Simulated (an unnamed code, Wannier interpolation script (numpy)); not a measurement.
# 2H TaS2 monolayer: spin Hall conductivity from Wannier functions

Aim: the intrinsic spin Hall conductivity of 2H TaS2 monolayer and its change with filling.

Main program and level: unnamed code; PBE, plane waves, spinors with spin–orbit coupling; Wannier interpolation.

Report form: the programs' logs are mostly left out.

**1. The starting structure**

The cell holds 3 atoms: 1 Ta and 2 S. Its edges and angles: a = 3.503 Å, b = 3.503 Å, c = 16.560 Å, α = 90.0°, β = 90.0°, γ = 120.0°. own sheet built from covalent radii, 13 A of vacuum; start for a relaxation. Vacuum lies along c.

 

**2. Coarse relaxation**

The built sheet is only a guess, so atoms and in-plane cell are relaxed first, cheaply: no spin–orbit coupling and a coarse mesh. The height of the cell is held.

File input.yaml:

```yaml
crystal:
  lattice:
    - [3.5035, 0.0, 0.0]
    - [-1.75175, 3.03412, 0.0]
    - [0.0, 0.0, 16.56]
  atoms:
    - { symbol: Ta, position: [0.0, 0.0, 0.5] }
    - { symbol: S, position: [0.33333333, 0.66666667, 0.60754085] }
    - { symbol: S, position: [0.33333333, 0.66666667, 0.39245915] }
kpoints:
  mp_grid: { grid: [6, 6, 1] }
scf:
  occupations: { method: fermi_dirac, width: 0.05 }
  max_iter: 100
hamiltonian:
  xc: pbe
relax:
  adjacent_minimum: "off"
  f_tol: 0.05
  max_steps: 40
  cell: { fix: [c, alpha, beta] }
```

Launch:

```console
dft run input.yaml --threads 4 --pin off --max-ram 10240MiB --backend cpu --events-out ev --progress --plain --runs-dir out
```

Elapsed: 6.7 s, on 4 threads of Intel Xeon Platinum 8488C (Sapphire Rapids), shared host; peak memory 0.47 GiB; 18 s of CPU time.

Step by step:

```
step  energy less that of the first step (eV)  largest force component (eV/Å)  pressure (GPa)  volume (Å³)
   1                                   0.0000                          3.2160           -7.46       176.03
   2                                  -0.9802                          0.8321           -3.29       171.76
   3                                  -1.1017                          0.6430            2.12       155.23
   4                                  -1.1383                          0.2336            0.11       161.28
   5                                  -1.1431                          0.0758           -0.07       159.51
   6                                  -1.1435                          0.0036            0.00       159.79
  7*                                  -1.1429                          0.0033           -0.01       159.79
```

Relaxation steps marked * repeat the geometry before them on a plane-wave basis chosen anew for their cell, so energy and pressure can jump there.

The run keeps the 12 symmetry operations that it works with, so distortions that break them were not tested.

| cell as run | before | after | change |
| --- | --- | --- | --- |
| a (Å) | 3.503 | 3.338 | -4.7 % |
| b (Å) | 3.503 | 3.338 | -4.7 % |

The atoms that moved most (Å, along periodic axes as changes of fractional coordinates times the final cell, across vacuum about the mean position):

| atom | dx | dy | dz | length |
| --- | --- | --- | --- | --- |
| S2 | 0.000 | 0.000 | -0.215 | 0.215 |
| S3 | 0.000 | 0.000 | 0.215 | 0.215 |

The relaxed structure:

```cif
data_structure
_symmetry_space_group_name_H-M 'P 1'
_symmetry_Int_Tables_number 1
_cell_length_a 3.3379
_cell_length_b 3.3379
_cell_length_c 16.5600
_cell_angle_alpha 90.000
_cell_angle_beta 90.000
_cell_angle_gamma 120.000
_cell_volume 159.79
loop_
_atom_site_label
_atom_site_type_symbol
_atom_site_fract_x
_atom_site_fract_y
_atom_site_fract_z
_atom_site_occupancy
Ta1 Ta 0.00000 0.00000 0.50000 1
S2 S 0.33333 0.66667 0.59459 1
S3 S 0.33333 0.66667 0.40541 1
```

**3. Relaxation**

A finer mesh and a tighter force limit carry the relaxation on; a new start also renews the basis for the changed cell.

File input.yaml:

```yaml
crystal:
  lattice:
    - [3.3379137602, 0.0, 0.0]
    - [-1.6689568801, 2.890718112, 0.0]
    - [0.0, 0.0, 16.56]
  atoms:
    - { symbol: Ta, position: [0.0, 0.0, 0.5] }
    - { symbol: S, position: [0.3333333333, 0.6666666667, 0.594587611] }
    - { symbol: S, position: [0.3333333333, 0.6666666667, 0.405412389] }
kpoints:
  mp_grid: { grid: [8, 8, 1] }
scf:
  occupations: { method: fermi_dirac, width: 0.05 }
  max_iter: 100
hamiltonian:
  xc: pbe
relax:
  adjacent_minimum: "off"
  f_tol: 0.01
  max_steps: 60
  cell: { fix: [c, alpha, beta] }
```

The job ended after 3 s (4 threads; peak memory 0.46 GiB).

The steps of the relaxation:

| step | energy less that of the first step (eV) | largest force component (eV/Å) | pressure (GPa) | volume (Å³) |
| --- | --- | --- | --- | --- |
| 1 | 0.0000 | 0.0522 | 0.00 | 159.79 |
| 2 | 0.0006 | 0.0893 | 0.02 | 161.01 |
| 3 | -0.0004 | 0.0001 | 0.00 | 160.28 |
| 4* | -0.0004 | 0.0001 | 0.00 | 160.28 |

Relaxation steps marked * repeat the geometry before them on a plane-wave basis chosen anew for their cell, so energy and pressure can jump there. Relaxation step 2 was tried and not accepted.

Forces are held to the 12 operations that the run works with; a distortion that breaks them can't arise in this run.

```
cell as run  before  after  change
      a (Å)   3.338  3.343  +0.2 %
      b (Å)   3.338  3.343  +0.2 %
```

Final coordinates:

```xyz
3
Lattice="3.3431 0.0000 0.0000 -1.6716 2.8952 0.0000 0.0000 0.0000 16.5600" Properties=species:S:1:pos:R:3
Ta    0.0000    0.0000    8.2800
S     0.0000    1.9301    9.8416
S     0.0000    1.9301    6.7184
```

**4. SCF on spinors**

A spin Hall current needs spin–orbit coupling here, so the states are spinors from the start. The run fixes the density and the energy scale for the windows of the Wannier step. A path through the zone is solved too, as a test for the model.

File input.yaml:

```yaml
crystal:
  lattice:
    - [3.3431062658, 0.0, 0.0]
    - [-1.6715531329, 2.8952149537, 0.0]
    - [0.0, 0.0, 16.56]
  atoms:
    - { symbol: Ta, position: [0.0, 0.0, 0.5] }
    - { symbol: S, position: [0.3333333333, 0.6666666667, 0.5942972427] }
    - { symbol: S, position: [0.3333333333, 0.6666666667, 0.4057027573] }
kpoints:
  mp_grid: { grid: [7, 7, 1] }
  band_path:
    path:
      - [0.0, 0.0, 0.0]
      - [0.5, 0.0, 0.0]
      - [0.3333333333, 0.3333333333, 0.0]
      - [0.0, 0.0, 0.0]
    npoints: 15
scf:
  occupations: { method: fermi_dirac, width: 0.05 }
  n_extra_bands: 13
  max_iter: 120
  lower_state_search: light
hamiltonian:
  xc: pbe
magnetization:
  noncollinear: true
  spin_orbit: true
output:
  write_bands: true
  eigenvalues: true
checkpoint:
  write: ck
```

Run time: 10 s. Hardware: 4 threads; peak memory 0.83 GiB.

Numbers from this step:

* Fermi energy: -0.2794 eV

The run, held to time reversal, converged; its Fermi energy lies at -0.28 eV on this program's zero.

**5. Topological invariants**

The run restarts from the converged density, follows the filled states over planes of the zone, and reads parities where the symmetry of the state allows it.

input.yaml, the sections that differ from step 4:

```yaml
kpoints:
  mp_grid: { grid: [7, 7, 1] }
checkpoint:
  read: ck
output:
  topological_invariants: true
# crystal, scf, hamiltonian, magnetization: as in step 4
```

Run time: 19 s. Hardware: 4 threads; peak memory 0.86 GiB.

Planes of the zone:

| normal | place | result |
| --- | --- | --- |
| b3 | centre | bands touch or are unresolved |

With an odd number of electrons, Kramers partners tie the last filled band to the next, so the system conducts and no index is defined.

**6. Wannier functions**

The dense sums are done on a tight-binding model made from this coarse mesh. The frozen window covers the Fermi energy, where the model has to be best; the outer window reaches high to give the trial orbitals states to project on.

Trial orbitals: Ta 6s, Ta 5d, S 3s and S 3p (28 spinor functions). The windows are counted from the Fermi energy of the run before: outer to 12.3 eV above it, frozen to 3.0 eV.

Changes to input.yaml since step 5:

```diff
@@ -24,2 +24,10 @@
 output:
-  topological_invariants: true
+  wannier:
+    kmesh: [5, 5, 1]
+    projections:
+      - { species: Ta, l: s, shell: 6 }
+      - { species: Ta, l: d, shell: 5 }
+      - { species: S, l: s, shell: 3 }
+      - { species: S, l: p, shell: 3 }
+    seedname: w
+    disentanglement: { window: [-14.43, 12.0], frozen_window: [-14.43, 2.72] }
```

Run time: 11 s. Hardware: 4 threads; peak memory 0.78 GiB; 37 s of CPU time.

The run warns that some states missed the solver's threshold; the test on the path below shows whether that reached the model.

The run wrote the overlaps, projections and energies for the next step.

**7. Interpolation on dense meshes**

The spin Berry curvature peaks sharply where spin–orbit coupling splits states near the Fermi energy, so the sum is repeated on finer meshes, and a temperature smooths the occupation step.

A script picks the subspace from the projections, lowers the spread by a short descent, and takes spin and orbital operators from the orthonormalised projections. Pairs of states closer than 0.02 eV are damped in the spin and orbital sums (the key broadening serves the optics alone). Meshes are rounded to multiples of the Wannier mesh, and the results are averaged over the point group, which imposes its zeros and equalities. The tops of the windows are set anew from the energies on the Wannier mesh. The cell holds 16.6 Å along the normal, vacuum included. Logs give S/cm of that cell; tables and results give the sheet's conductance, and components with a current or field along the normal have no meaning.

File berry.in:

```
seed = w
model = projections
fermi_energy = -0.27941
temperature = 100
threads = 4
electrons = 17
meshes = 55 55 1  120 120 1  180 180 1
reduce_mesh = true
outer_window = -14.43 11.82
frozen_window = -14.43 2.72
subspace_iterations = 15
spread_steps = 150
start = atomic
broadening = 0.1
plane = -0.5 -0.5 -0.0  1 0 0  0 1 0
plane_points = 61
node_window = 0.2
node_mesh = 14
bands_file = bands.tsv
path = 0 0 0  0.5 0 -0  0.33333333 0.33333333 -0  0 0 0
check_window = 1.5
```

Launch:

```console
python berry.py berry.in
```

Run time: 11 s. Hardware: 4 threads; peak memory 0.14 GiB; 21 s of CPU time.

The model follows the run's bands within 1.5 eV of the Fermi energy to 11 meV r.m.s. and 37 meV at worst, inside the 50 and 400 meV that were set as limits.

Wannier model against the run's bands. Electronic bands along the path, in eV, zero at the Fermi level of the self-consistent run; # counts the bands kept:

| point | #9 | #10 | #11 | #12 | #13 | #14 | #15 | #16 |
| --- | --- | --- | --- | --- | --- | --- | --- | --- |
| Γ | -1.41 | -1.41 | -1.26 | -1.26 | 1.04 | 1.04 | 3.14 | 3.14 |
| 0.47 of the way | -1.89 | -1.89 | -1.22 | -1.21 | 0.12 | 0.13 | 2.95 | 2.95 |
| M | -1.58 | -1.57 | -1.31 | -1.31 | -0.24 | -0.22 | 3.52 | 3.53 |
| 0.47 of the way | -2.49 | -2.28 | -1.57 | -1.57 | 0.01 | 0.27 | 3.06 | 3.25 |
| K | -2.76 | -2.70 | -1.78 | -1.73 | 0.48 | 0.84 | 2.29 | 2.30 |
| 0.47 of the way | -2.21 | -1.99 | -1.12 | -1.08 | -0.19 | -0.01 | 2.64 | 3.11 |
| Γ | -1.41 | -1.41 | -1.26 | -1.26 | 1.04 | 1.04 | 3.14 | 3.14 |

The same for DFT:

```csv
point,#9,#10,#11,#12,#13,#14,#15,#16
Γ,-1.41,-1.41,-1.26,-1.26,1.04,1.04,3.13,3.13
M,-1.58,-1.58,-1.29,-1.29,-0.26,-0.26,3.48,3.48
K,-2.74,-2.68,-1.78,-1.74,0.50,0.85,2.30,2.31
Γ,-1.41,-1.41,-1.26,-1.26,1.04,1.04,3.13,3.13
```

On the meshes from coarse to fine the spin Hall component z:xy at 100 K reads -0.206, -0.198 and -0.198 (hbar/e) e²/h. The last step changes it by under 1 %, so at the Fermi energy the sum has settled for this model.

T = 100 K, mesh [180, 180, 1]. The spin Hall conductivity, z:xy by shift of the Fermi energy, zero at the neutral filling:

shift of the Fermi energy (eV), spin Hall conductivity, z:xy ((hbar/e) e²/h) and a bar from the least value:
```
    -1.50     -0.040 #####
    -1.35      0.950 ##############################
    -1.20      0.574 ####################
    -1.05      0.071 ########
    -0.95      0.006 ######
    -0.80      0.006 ######
    -0.65      0.006 ######
    -0.50      0.006 ######
    -0.35     -0.020 #####
    -0.20     -0.180 #
    -0.05     -0.225 
     0.00     -0.198 #
     0.05     -0.186 #
     0.20     -0.183 #
     0.35     -0.190 #
     0.50     -0.199 #
     0.65     -0.128 ##
     0.80     -0.034 #####
     0.95      0.006 ######
     1.05      0.011 ######
     1.20      0.011 ######
     1.35      0.011 ######
     1.50      0.011 ######
```

The orbital current is built from atom-centred L of all projected shells; its size, and at times its sign, hang on that choice and on the model.

T = 100 K, mesh [180, 180, 1]. Table of orbital Hall conductivity, z:xy by shift of the Fermi energy, zero at the neutral filling:

| shift of the Fermi energy (eV) | orbital Hall conductivity, z:xy ((hbar/e) e²/h) |
| --- | --- |
| -1.50 | -0.335 |
| -1.35 | -0.931 |
| -1.20 | -0.958 |
| -1.05 | -0.154 |
| -0.95 | 0.134 |
| -0.80 | 0.138 |
| -0.65 | 0.138 |
| -0.50 | 0.138 |
| -0.35 | 0.276 |
| -0.20 | 0.671 |
| -0.05 | 0.852 |
| 0.00 | 0.894 |
| 0.05 | 0.94 |
| 0.20 | 1.1 |
| 0.35 | 1.29 |
| 0.50 | 1.55 |
| 0.65 | 1.67 |
| 0.80 | 1.83 |
| 0.95 | 1.91 |
| 1.05 | 1.93 |
| 1.20 | 1.93 |
| 1.35 | 1.93 |
| 1.50 | 1.93 |

Sign(Ω) log10(1 + |Ω|/Å²), Ω along z of the filled states over k along [1.0, 0.0, 0.0] and k along [0.0, 1.0, 0.0].

Values, 12 rows by 16 columns, each cell a mean:
```
 0.078 -0.256 -0.265 -0.186 -0.143 -0.164 -0.274 -0.217  0.269  0.140  0.058 -0.299 -0.332 -0.215  0.081  0.253
 0.307  0.181 -0.154 -0.406 -0.502 -0.567 -0.453 -0.179  0.230  0.236 -0.063 -0.471 -0.430 -0.429 -0.460  0.082
 0.128  0.401  0.288 -0.057 -0.281 -0.255 -0.292 -0.186  0.218  0.441  0.227 -0.253 -0.443 -0.408 -0.430 -0.194
 0.109  0.357  0.384  0.148  0.047 -0.059 -0.108 -0.061  0.050  0.303  0.469  0.202 -0.111 -0.381 -0.453 -0.158
 0.250  0.479  0.426  0.068  0.087  0.071 -0.022 -0.055  0.020  0.086  0.208  0.488  0.378  0.186  0.018  0.162
 0.325  0.298  0.262  0.120 -0.004  0.049  0.064  0.015  0.002  0.055  0.106  0.197  0.251  0.176  0.180  0.262
-0.273 -0.204 -0.181 -0.252 -0.202 -0.111 -0.054  0.003 -0.009 -0.059 -0.050  0.004 -0.123 -0.267 -0.301 -0.329
-0.183  0.013 -0.185 -0.377 -0.499 -0.204 -0.089 -0.024  0.056  0.023 -0.070 -0.086 -0.084 -0.393 -0.476 -0.243
 0.161  0.457  0.382  0.106 -0.208 -0.503 -0.300 -0.061  0.056  0.105  0.058 -0.044 -0.157 -0.391 -0.355 -0.107
 0.232  0.429  0.409  0.444  0.211 -0.234 -0.436 -0.214  0.184  0.281  0.248  0.276  0.058 -0.283 -0.424 -0.126
-0.071  0.413  0.426  0.430  0.472  0.052 -0.254 -0.227  0.176  0.447  0.566  0.505  0.406  0.157 -0.176 -0.297
-0.238 -0.128  0.169  0.332  0.303 -0.044 -0.127 -0.270  0.216  0.313  0.182  0.152  0.195  0.276  0.277 -0.070
```
Columns: k along [1.0, 0.0, 0.0] from -0.5 to 0.5; rows upwards: k along [0.0, 1.0, 0.0] from -0.5 to 0.5.

**8. Another try**

One choice of the model is changed to see whether the results hang on it: a narrow outer window.

File berry.in:

```
seed = w
model = projections
fermi_energy = -0.27941
temperature = 100
threads = 4
electrons = 17
meshes = 55 55 1  120 120 1
reduce_mesh = true
frozen_window = -14.43 2.72
subspace_iterations = 15
spread_steps = 150
start = atomic
broadening = 0.1
outer_window = -14.43 7.30
bands_file = bands.tsv
path = 0 0 0  0.5 0 -0  0.33333333 0.33333333 -0  0 0 0
check_window = 1.5
```

Launch:

```console
python berry.py berry.in
```

The job ended after 9 s (4 threads; peak memory 0.11 GiB; 17 s of CPU time).

This step gave:

```yaml
gauge_invariant_spread: 48.20 Å²
miss_along_the_path_near_the_fermi_energy_r_m_s: 0.0258 eV
miss_along_the_path_near_the_fermi_energy_largest: 0.1004 eV
total_spread: 72.53 Å²
```

On the same mesh the spin Hall value goes from -0.198 to -0.227 (hbar/e) e²/h, a change of 14 %.

**9. Another try**

The frozen window is ended under the Fermi energy on purpose, to show what it protects.

Changes to berry.in since step 8:

```diff
@@ -8,3 +8,3 @@
 reduce_mesh = true
-frozen_window = -14.43 2.72
+outer_window = -14.43 11.82
 subspace_iterations = 15
@@ -13,3 +13,3 @@
 broadening = 0.1
-outer_window = -14.43 7.30
+frozen_window = -14.43 -0.78
 bands_file = bands.tsv
```

Launch:

```console
python berry.py berry.in
```

The job ended after 10 s (4 threads; peak memory 0.11 GiB).

Read from the output:

* gauge-invariant spread: 35.91 Å²
* miss along the path near the Fermi energy, r.m.s.: 0.1772 eV
* miss along the path near the Fermi energy, largest: 0.4729 eV
* total spread: 42.16 Å²

The miss along the path goes from 11 to 177 meV r.m.s. This model isn't held to the run's states at the Fermi energy, so its sums don't count.

**10. By hand**

The log gives -46.4 (ħ/e) × S/cm for a cell 16.56 Å high. A sheet's conductance is that value times the height: -46.4 S/cm × 16.56×10⁻⁸ cm = -0.768×10⁻⁵ S. One quantum is e²/h = 3.874×10⁻⁵ S, so the sheet carries -0.198 (ħ/e) × e²/h, whatever the vacuum.

**11. Summary of results**

| Item | Value |
| --- | --- |
| spin Hall conductivity z:xy (spin:current,field) at 100 K | -0.198 (hbar/e) e²/h |
| orbital Hall conductivity z:xy at 100 K, atom-centred L of all projected shells | 0.894 (hbar/e) e²/h |
| Wannier functions | 28, miss along the path 11 meV r.m.s. near the Fermi energy |

What this shows: The spin Hall conductivity z:xy is -0.198 (hbar/e) e²/h. Within ±1.0 eV this spin Hall component is largest in size, about -0.23, with the Fermi energy shifted by -0.10 eV; away from zero shift the mesh wasn't checked. The curvature on the map reaches about 3.3 Å². Only the intrinsic part is computed; wherever there are carriers, scattering adds side-jump and skew parts of either sign.

[Logs and program files are shortened in this print: banners, set-up blocks, solver, clock and traceback lines can be left out without a mark of their own.]

[Logs are printed without paths, hosts, clocks, repeated set-up lines and the standing remarks that a program may print on its own settings, such as how far it seeks lower states.]

[Hosts, paths, dates, database ids (printed as entryN), source tags and the programs' standing remarks are cut or masked in the printed files.]

[Where a cell is said to come from a database of computed structures, the database is the Materials Project.]

[Lattice constants of own cells that a recipe calls measured were typed without a cited source.]
